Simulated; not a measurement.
# The stack of germanene under 1T-BiSCl, shifted by a third of the diagonal between two gates

How do the bands of the stack of germanene under 1T-BiSCl, shifted by a third of the diagonal follow a displacement field between two gates?

Main program and level: unnamed code; plane-wave DFT, r2SCAN-D4, built-in PAW.

### 1. Starting point

The cell holds 5 atoms: 2 Ge, 1 Cl, 1 Bi and 1 S. Its edges and angles: a = 4.070 Å, b = 4.070 Å, c = 44.049 Å, α = 90.0°, β = 90.0°, γ = 120.0°. Regions: layer 1: germanene, 2 atoms (2 Ge); layer 2: 1T-BiSCl, 3 atoms (1 Cl, 1 Bi and 1 S). Vacuum lies along c.

### 2. Relaxation

The starting cell is a guess, so the in-plane lattice and the atoms are relaxed first, with the slab cut off from its images along the normal.

The input, input.yaml:

```yaml
crystal:
  lattice:
    - [4.069875, 0.0, 0.0]
    - [-2.0349375, 3.5246151402, 0.0]
    - [0.0, 0.0, 44.0492341169]
  atoms:
    - { symbol: Ge, position: [0.6666666667, 0.3333333333, 0.4256600682] }
    - { symbol: Ge, position: [0.3333333333, 0.6666666667, 0.4413243587] }
    - { symbol: Cl, position: [0.0, 0.0, 0.5105650632] }
    - { symbol: Bi, position: [0.3333333333, 0.6666666667, 0.5433144017] }
    - { symbol: S, position: [0.6666666667, 0.3333333333, 0.5743399318] }
  periodic: [true, true, false]
kpoints:
  mp_grid: { grid: [12, 12, 1] }
hamiltonian:
  xc: r2scan
  dispersion: d4
scf:
  occupations: { method: fermi_dirac, width: 0.05 }
  convergence: { dr2_threshold: 1.0e-09 }
relax:
  f_tol: 0.004
  max_steps: 90
  cell: {}
output:
  write_potential: true
  write_density: true
  volumetric_format: npy
```

Launch:

```sh
$ dft run input.yaml --threads 4 --pin off --max-ram 12288MiB --backend cpu --events-out ev --progress --plain --runs-dir out
```

Numbers of over 12 decimals in the logs are rounded to 6 here.

What it wrote:

```text
Warning: relax.cell: scf.convergence.dr2_threshold = 1e-9 eV is looser than the 1.8256360564e-10 eV advised for a relaxation that steers and ends on the stress (1e-10 eV for each atom of the cell: 5, times the square of relax.cell.stress_2d_tol = 0.05 N/m over 16.5 Å (the atoms' height at the walk's start and 5 Å past either face), 3.021e-2 GPa, over a crystal's default 0.05). What an SCF threshold leaves in a stress goes as its square root, and in the free energy as the threshold itself, and one threshold admits the most on a small cell: [figures from the program's tests cut] Set scf.convergence.dr2_threshold to 1.8256360564e-10 eV or tighter. [rest of the remark cut]
Engine: dft, aarch64-unknown-linux-gnu
Pseudopotentials: kind: paw
Pseudopotential: Ge, paw, valence charge 14, recommended cutoff 500 eV (meta_gga), Ge.paw
Pseudopotential: Cl, paw, valence charge 7, recommended cutoff 500 eV (meta_gga), Cl.paw
Pseudopotential: Bi, paw, valence charge 15, recommended cutoff 500 eV (meta_gga), Bi.paw
Pseudopotential: S, paw, valence charge 6, recommended cutoff 500 eV (meta_gga), S.paw
Functional definition: r2SCAN
  parameter k0 = 0.174
  parameter k1 = 0.065
  parameter a1 = 4.9479
  exchange = r2scan_x(k0 = k0, k1 = k1, a1 = a1)
  correlation = r2scan_c
Crystal: 5 atoms, lattice volume = 631.875 Å³
Basis set: ecut = 500 eV, 16163 PW (Γ), exchange–correlation on 120×120×1296 points (64 copies of the dense FFT grid, shifted against one another)
Bands: 34, of which v1, the nominal top of the filled ones, is band 28 counted from 1 (27 counted from 0)
Symmetry: 6 space group operations
Space group: P3m1 (ITA 156), of the structure as read, at distance tolerance 8.6e-5 Å
k-points: 19 of 144 (time reversal used)
Non-local potential: Ge, projectors of the file, l = 0: 2, l = 1: 2, l = 2: 3, l = 3: 1
Non-local potential: Cl, projectors of the file, l = 0: 2, l = 1: 2, l = 2: 2
Non-local potential: Bi, projectors of the file, l = 0: 2, l = 1: 2, l = 2: 2, l = 3: 2
Non-local potential: S, projectors of the file, l = 0: 2, l = 1: 2, l = 2: 2
PAW form: soft (Blöchl's): semilocal exchange-correlation on the pseudo side does not see the compensation charge
PAW frozen core: Ge, regenerated for the run's functional (the file was generated under x = pbe(κ = 0.804, μ = 0.219515), c = pbe(β = 0.066725))
PAW frozen core: Cl, regenerated for the run's functional (the file was generated under x = pbe(κ = 0.804, μ = 0.219515), c = pbe(β = 0.066725))
PAW frozen core: Bi, regenerated for the run's functional (the file was generated under x = pbe(κ = 0.804, μ = 0.219515), c = pbe(β = 0.066725))
PAW frozen core: S, regenerated for the run's functional (the file was generated under x = pbe(κ = 0.804, μ = 0.219515), c = pbe(β = 0.066725))
PAW one-centre angular grid: Ge, 590 points (default); XC on 160 Gauss nodes
PAW one-centre angular grid: Cl, 302 points (default); XC on 160 Gauss nodes
PAW one-centre angular grid: Bi, 590 points (default); XC on 160 Gauss nodes
PAW one-centre angular grid: S, 302 points (default); XC on 160 Gauss nodes
Initial density: superposition of atomic densities (neutral atoms: chi_scale 0, normalization atom), corrected by the library's trained network
Initial wavefunctions: pseudopotential atomic-orbital guess
Functional: x = r2scan, c = r2scan; τ floored in thin density (d = 2e-4 eV/Å³)
SCF iter   1: F=—  HF=-23007.429989 eV  |F-HF|=—  |Δ(HF+E_count)|=         —  Δρ=2.32e-3  dr2=2.34e-2  dr2_τ=1.55e-2  ethr=1.77e-3  ⟨swp⟩=16.2  Hψ=4316  notcnv=0  defer=3
preconditioner: auto → LDOS  [metal: Δε(μ)=0.032 eV  Ē_g=8.762 eV  σ=0.050 eV  W_gap=0.16  n_scr=54 (ndim 8)  ℏωp=7.2 eV  f_vac=0.765  D(μ)=0.31/eV (n_scr^D=4)  β→1.0]
SCF iter   2: F=—  HF=-23007.469179 eV  |F-HF|=—  |Δ(HF+E_count)|=   3.92e-2  Δρ=1.53e-3  dr2=2.15e-2  dr2_τ=2.84e-4  ethr=4.18e-5  ⟨swp⟩=3.6  Hψ=1772  notcnv=0  defer=18
SCF iter   3: F=—  HF=-23007.458161 eV  |F-HF|=—  |Δ(HF+E_count)|=   1.10e-2  Δρ=6.71e-4  dr2=1.72e-2  dr2_τ=1.85e-4  ethr=3.84e-5  ⟨swp⟩=3.1  Hψ=1425  notcnv=0  defer=18
SCF iter   4: F=—  HF=-23007.457285 eV  |F-HF|=—  |Δ(HF+E_count)|=   8.77e-4  Δρ=5.03e-4  dr2=1.11e-2  dr2_τ=1.57e-4  ethr=3.08e-5  ⟨swp⟩=3.2  Hψ=1176  notcnv=0  defer=18
SCF iter   5: F=—  HF=-23007.456069 eV  |F-HF|=—  |Δ(HF+E_count)|=   1.22e-3  Δρ=2.37e-4  dr2=2.32e-3  dr2_τ=2.56e-6  ethr=1.98e-5  ⟨swp⟩=1.7  Hψ=885  notcnv=0  defer=18
SCF iter   6: F=—  HF=-23007.455737 eV  |F-HF|=—  |Δ(HF+E_count)|=   3.32e-4  Δρ=6.41e-5  dr2=1.85e-4  dr2_τ=3.01e-7  ethr=4.13e-6  ⟨swp⟩=2.6  Hψ=1176  notcnv=0  defer=18
SCF iter   7: F=—  HF=-23007.455718 eV  |F-HF|=—  |Δ(HF+E_count)|=   1.93e-5  Δρ=9.40e-6  dr2=2.05e-6  dr2_τ=2.54e-8  ethr=3.31e-7  ⟨swp⟩=2.4  Hψ=974  notcnv=0  defer=18
SCF iter   8: F=—  HF=-23007.455914 eV  |F-HF|=—  |Δ(HF+E_count)|=   1.96e-4  Δρ=3.89e-6  dr2=3.06e-7  dr2_τ=8.87e-9  ethr=3.66e-9  ⟨swp⟩=3.7  Hψ=1432  notcnv=0  defer=18
SCF iter   9: F=—  HF=-23007.455914 eV  |F-HF|=—  |Δ(HF+E_count)|=   1.87e-8  Δρ=1.38e-6  dr2=1.36e-8  dr2_τ=3.60e-10  ethr=5.46e-10  ⟨swp⟩=3.3  Hψ=1263  notcnv=0  defer=18
SCF iter  10: F=-23007.455914 eV  HF=-23007.455914 eV  |F-HF|=1.25e-9  |Δ(HF+E_count)|=   1.66e-9  Δρ=3.16e-7  dr2=8.25e-10  dr2_τ=4.40e-11  ethr=1.79e-12  ⟨swp⟩=10.8  Hψ=6276  notcnv=0
SCF 1 converged in 10 iterations: F = -23007.455914 eV  dr2 = 8.25e-10
  greatest PAW one-centre occupation: 0.998 electrons in one spin orbital (limit 2), on the Ge atom at site 1 (counted from 0), in its partial waves of l = 2
relax step   1: F+E_penalty+E_count = -23007.45591354 eV  Δ(F+E_penalty+E_count) = +0.000e0 eV  max|allowed force component| = 1.473e0 eV/Å  Δτ_max = 0.0000 Å  P = +0.621 N/m  Ω = 631.875 Å³  fix = [c, alpha, beta]  reactions: c +0.000 N/m  (10 SCF iters, accepted)
Crystal: 5 atoms, lattice volume = 631.701 Å³
Initial density: handed on by an earlier stage of this run
Initial wavefunctions: those handed on with the density
iter 1 solved again at ethr=8.03e-4 eV; its pass at ethr=3.10e-3 eV (dr2=4.50e-1 eV) is discarded
SCF iter   1: F=—  HF=-23007.521753 eV  |F-HF|=—  |Δ(HF+E_count)|=         —  Δρ=3.26e-3  dr2=4.53e-1  dr2_τ=8.31e-1  ethr=8.03e-4  ⟨swp⟩=2.0  Hψ=4156  notcnv=0
preconditioner: auto → LDOS  [metal: Δε(μ)=0.031 eV  Ē_g=8.511 eV  σ=0.050 eV  W_gap=0.15  n_scr=54 (ndim 8)  ℏωp=7.2 eV  f_vac=0.762  D(μ)=0.30/eV (n_scr^D=4)  β→1.0]
SCF iter   2: F=—  HF=-23008.819236 eV  |F-HF|=—  |Δ(HF+E_count)|=    1.30e0  Δρ=1.28e-2  dr2=2.13e1  dr2_τ=8.76e-2  ethr=8.03e-4  ⟨swp⟩=6.7  Hψ=2472  notcnv=0  defer=16  recentre
[...]
SCF iter  12: F=-23007.707731 eV  HF=-23007.707731 eV  |F-HF|=6.37e-10  |Δ(HF+E_count)|=   1.12e-9  Δρ=8.57e-8  dr2=6.88e-11  dr2_τ=1.54e-12  ethr=1.79e-12  ⟨swp⟩=11.0  Hψ=4757  notcnv=0
SCF 3 converged in 12 iterations: F = -23007.707731 eV  dr2 = 6.88e-11
relax step   3: F+E_penalty+E_count = -23007.70773104 eV  Δ(F+E_penalty+E_count) = -2.869e-2 eV  max|allowed force component| = 4.731e-1 eV/Å  Δτ_max = 0.1912 Å  P = -1.386 N/m  Ω = 617.034 Å³  energy of the carried Pulay correction = +6.013e-4 eV  fix = [c, alpha, beta]  reactions: c -0.000 N/m  (12 SCF iters, accepted)
[...]
relax step   4: F+E_penalty+E_count = -23007.72018051 eV  Δ(F+E_penalty+E_count) = -1.245e-2 eV  max|allowed force component| = 1.504e-1 eV/Å  Δτ_max = 0.1759 Å  P = -0.734 N/m  Ω = 616.685 Å³  energy of the carried Pulay correction = +6.156e-4 eV  fix = [c, alpha, beta]  reactions: c -0.000 N/m  (12 SCF iters, accepted)
[...]
relax step   5: F+E_penalty+E_count = -23007.72980436 eV  Δ(F+E_penalty+E_count) = -9.624e-3 eV  max|allowed force component| = 1.140e-2 eV/Å  Δτ_max = 0.1020 Å  P = -0.081 N/m  Ω = 610.818 Å³  energy of the carried Pulay correction = +8.574e-4 eV  fix = [c, alpha, beta]  reactions: c -0.000 N/m  (11 SCF iters, accepted)
[...]
relax step   6: F+E_penalty+E_count = -23007.72998050 eV  Δ(F+E_penalty+E_count) = -1.761e-4 eV  max|allowed force component| = 4.041e-3 eV/Å  Δτ_max = 0.0169 Å  P = +0.004 N/m  Ω = 609.903 Å³  energy of the carried Pulay correction = +8.953e-4 eV  fix = [c, alpha, beta]  reactions: c +0.000 N/m  (9 SCF iters, accepted)
[...]
relax step   7: F+E_penalty+E_count = -23007.72998889 eV  Δ(F+E_penalty+E_count) = -8.390e-6 eV  max|allowed force component| = 1.488e-3 eV/Å  Δτ_max = 0.0044 Å  P = -0.002 N/m  Ω = 609.928 Å³  energy of the carried Pulay correction = +8.943e-4 eV  fix = [c, alpha, beta]  reactions: c -0.000 N/m  (8 SCF iters, accepted)
Initial wavefunctions: pseudopotential atomic-orbital guess (no wavefunctions were taken with the density)
iter 1 solved again at ethr=3.92e-7 eV; its pass at ethr=3.10e-3 eV (dr2=2.19e-4 eV) is discarded
SCF iter   1: F=—  HF=-23007.728979 eV  |F-HF|=—  |Δ(HF+E_count)|=         —  Δρ=1.64e-5  dr2=1.87e-7  dr2_τ=1.22e-6  ethr=3.92e-7  ⟨swp⟩=6.7  Hψ=7148  notcnv=0
eigensolver tolerance schedule: the retry pair's looser diagonalisation over-reported the residual by 1171.89 of it (diagonalisation noise at 0.17 of the residual, at the tolerance the schedule requests for it); recorded, not acted on — ethr = c·dr2/N_el stays at c = 1.0e-1
preconditioner: auto → LDOS  [insulator: Δε(μ)=0.190 eV  Ē_g=8.349 eV  σ=0.050 eV  W_gap=0.71  n_scr=42 (ndim 8)  ℏωp=7.2 eV  f_vac=0.754  D(μ)=0.27/eV (n_scr^D=2)  ε∞_Penn≈1.8  β→1.0]
SCF iter   2: F=—  HF=-23007.729170 eV  |F-HF|=—  |Δ(HF+E_count)|=   1.91e-4  Δρ=5.92e-6  dr2=1.17e-7  dr2_τ=2.97e-9  ethr=3.34e-10  ⟨swp⟩=4.7  Hψ=2164  notcnv=0
SCF iter   3: F=—  HF=-23007.729170 eV  |F-HF|=—  |Δ(HF+E_count)|=   1.25e-7  Δρ=2.13e-6  dr2=1.05e-7  dr2_τ=1.45e-9  ethr=2.09e-10  ⟨swp⟩=2.5  Hψ=1218  notcnv=0
SCF iter   4: F=—  HF=-23007.729170 eV  |F-HF|=—  |Δ(HF+E_count)|=   8.32e-9  Δρ=1.73e-6  dr2=1.21e-7  dr2_τ=1.94e-9  ethr=1.88e-10  ⟨swp⟩=3.8  Hψ=1454  notcnv=0
SCF iter   5: F=—  HF=-23007.729170 eV  |F-HF|=—  |Δ(HF+E_count)|=   1.55e-8  Δρ=6.21e-7  dr2=1.54e-8  dr2_τ=2.31e-11  ethr=1.88e-10  ⟨swp⟩=1.6  Hψ=676  notcnv=0
SCF iter   6: F=-23007.729170 eV  HF=-23007.729170 eV  |F-HF|=2.91e-10  |Δ(HF+E_count)|=   2.12e-9  Δρ=1.41e-7  dr2=6.95e-10  dr2_τ=2.56e-12  ethr=1.79e-12  ⟨swp⟩=15.8  Hψ=6631  notcnv=0
SCF 8 converged in 6 iterations: F = -23007.729170 eV  dr2 = 6.95e-10
relax step   8: F+E_penalty+E_count = -23007.72917002 eV  Δ(F+E_penalty+E_count) = +8.189e-4 eV  max|allowed force component| = 1.457e-3 eV/Å  Δτ_max = 0.0000 Å  P = -0.007 N/m  Ω = 609.928 Å³  fix = [c, alpha, beta]  reactions: c -0.000 N/m  stress off target by 6.53e-3 N/m on what of the cell is left free  SCF on the basis re-selected at this cell (its energy is not comparable with the rows above)  (6 SCF iters)
basis re-selected at this cell: Δ(F+E_penalty+E_count) = +8.189e-4 eV, ΔP = -0.005 N/m vs the last step (what re-selecting the basis moved, of the pressure what is left beyond the Pulay correction that the steps carried, after the strain that the cell walked since its last selection, with what the two solves' SCF thresholds leave and, on support functions, any second-order correction that the steps lacked; it is no m [...]
WARN: The output density's exchange-correlation potential varies sharply where the density is thin. Do not read a vacuum level from v_tot or v_xc, or from such a field of the output density. On a cell that repeats whose density bears no net charge and no dipole along the vacuum's axis use v_es (v_loc + v_h of the components); under efield.dipole_correction with no amplitude use v_es + v_field, which holds any externa [...]
SCF converged after 6 iterations
Free energy (F): -23007.729170 eV
Harris-Foulkes:  -23007.729170 eV  (|F-HF|=2.91e-10)
Internal energy: -23007.726810 eV  (E = F + TS)
E sigma→0 (E₀):  -23007.727990 eV
Entropy (-TS):   -0.002360 eV (-0.472 meV/atom)
Fermi energy:    -4.650546 eV
--- Per-component energies (eV) ---
  E_band       = -1196.376619
  E_kinetic    = 785.609131
  E_local      = -169365.271125  (includes V_loc(G=0)·N_el)
  E_nonlocal   = 1458.532642
  E_hartree    = 83677.947275
  E_xc         = -473.805049
  E_vxc        = -520.196666  (∫ρ·V_xc dr)
  E_paw        = -16029.162559  (= ΣΔE_a)
  E_vpaw       = -941.362281  (= ΣTr[D̂ρ^β])
  E_aug_tail   = -0.000186  (compensation charges beyond the density's cutoff)
  E_vtau       = 30.413501  (kinetic-family band-sum trace: ∫τ·v_τ [+ j·A + Jᵃ·Aᵃ] dr)
  E_ewald      = 76940.396856
  E_disp       = -0.431637  (pairwise vdW)
  E_core_change = -1.542158  (= ΣΔE_core)
  E_smearing   = -0.002360  (= −TS)
  E_closure    = -0.000000  (closes the sum)
  Σ components = -23007.729170   (vs F -23007.729170, Δ=0.00e0)
--- Forces (eV/Å), atoms counted from 1 ---
  atom   1  Ge    -0.00000000     0.00000000    -0.00146030
  atom   2  Ge     0.00000000    -0.00000000     0.00143326
  atom   3  Cl     0.00000000     0.00000000     0.00015261
  atom   4  Bi     0.00000000     0.00000000     0.00037565
  atom   5  S     -0.00000000    -0.00000000    -0.00051846
  max |Σ_I F_I| component: 1.72e-5 eV/Å
--- 2D stress c σ (N/m, compression-positive) ---
       -0.006534      -0.000000      -0.000000
       -0.000000      -0.006534      -0.000000
       -0.000000      -0.000000      -0.000000
  P = ½ c Tr σ = -0.0065 N/m
--- Band table (eV; the first three rows and the last of 19) ---
  k-point 0: bands = [... 24 lower, -7.9556, -7.2690, -5.2626, -5.2626, -4.7784, -3.7307, -3.3218, -3.3218, ... 2 higher]
  k-point 1: bands = [... 24 lower, -7.9851, -7.0997, -6.0994, -5.4336, -4.5014, -3.3783, -3.2089, -2.9076, ... 2 higher]
  k-point 2: bands = [... 24 lower, -8.1695, -7.0439, -6.8120, -5.8274, -4.0892, -3.1985, -2.9350, -2.3338, ... 2 higher]
  k-point 18: bands = [... 24 lower, -8.5473, -8.3663, -7.3435, -4.5880, -4.5709, -2.8494, -2.3091, -1.8745, ... 2 higher]
  the weakly bound empty levels are not read free of the cell's end (no_gap_told)
--- Relaxed structure (7 steps of the walk, 7 accepted, 1 SCFs on fresh bases) ---
  F+E_penalty+E_count = -23007.72917002 eV   max|allowed force component| = 1.457e-3 eV/Å   (the final SCF, on the basis selected at the relaxed cell)
  cell:  # Å, volume = 609.9277 Å³
    - [3.998570, 0.0, 0]
    - [-1.999285, 3.462863, 0]
    - [0, 0, 44.0492341169]
  atoms:
    - { symbol: Ge, position: [0.666667, 0.333333, 0.421922] }
    - { symbol: Ge, position: [0.333333, 0.666667, 0.436088] }
    - { symbol: Cl, position: [-3.615150997073107e-18, 0, 0.507960] }
    - { symbol: Bi, position: [0.333333, 0.666667, 0.548384] }
    - { symbol: S, position: [0.666667, 0.333333, 0.580850] }
```

Wall time 3.3 min (4 threads of Arm Neoverse V2, shared host); peak memory 2.1 GiB; 13 min of CPU time.

The steps of the relaxation:

| step | energy less that of the first step (eV) | largest force component (eV/Å) | volume (Å³) |
| --- | --- | --- | --- |
| 1 | 0.0000 | 1.4726 | 631.87 |
| 2 | -0.2231 | 0.2587 | 631.70 |
| 3 | -0.2518 | 0.4731 | 617.03 |
| 4 | -0.2643 | 0.1504 | 616.69 |
| 5 | -0.2739 | 0.0114 | 610.82 |
| 6 | -0.2741 | 0.0040 | 609.90 |
| 7 | -0.2741 | 0.0015 | 609.93 |
| 8* | -0.2733 | 0.0015 | 609.93 |

Relaxation steps marked * repeat the geometry before them on a plane-wave basis chosen anew for their cell, so energy and pressure can jump there.

Forces are held to the 6 operations that the run works with; a distortion that breaks them can't arise in this run.

| cell as run | before | after | change |
| --- | --- | --- | --- |
| a (Å) | 4.070 | 3.999 | -1.8 % |
| b (Å) | 4.070 | 3.999 | -1.8 % |

The atoms that moved most (Å, along periodic axes as changes of fractional coordinates times the final cell, across vacuum about the mean position):

| atom | dx | dy | dz | length |
| --- | --- | --- | --- | --- |
| S5 | 0.000 | 0.000 | 0.287 | 0.287 |
| Ge2 | 0.000 | 0.000 | -0.231 | 0.231 |
| Bi4 | 0.000 | 0.000 | 0.223 | 0.223 |
| Ge1 | 0.000 | 0.000 | -0.165 | 0.165 |
| Cl3 | 0.000 | 0.000 | -0.115 | 0.115 |

Final coordinates:

```xyz
5
Lattice="3.9986 0.0000 0.0000 -1.9993 3.4629 0.0000 0.0000 0.0000 44.0492" Properties=species:S:1:pos:R:3
Ge    1.9993    1.1543   18.5853
Ge    0.0000    2.3086   19.2093
Cl    0.0000    0.0000   22.3752
Bi    0.0000    2.3086   24.1559
S     1.9993    1.1543   25.5860
```

This step gave:

- energy at zero smearing: -23007.7280 eV

The lattice constant a goes from 4.070 to 3.999 Å.

(Continued in part 2 of 3.)

[Logs are printed without paths, hosts, clocks, repeated set-up lines and the standing remarks that a program may print on its own settings, such as how far it seeks lower states.]

[Hosts, paths, dates, database ids (printed as entryN), source tags and the programs' standing remarks are cut or masked in the printed files.]

[Maps of the electrostatic potential energy from the program leave out the sawtooth potential of an applied field or a dipole correction, so their vacuum need not be flat; planar profiles and work functions include it.]
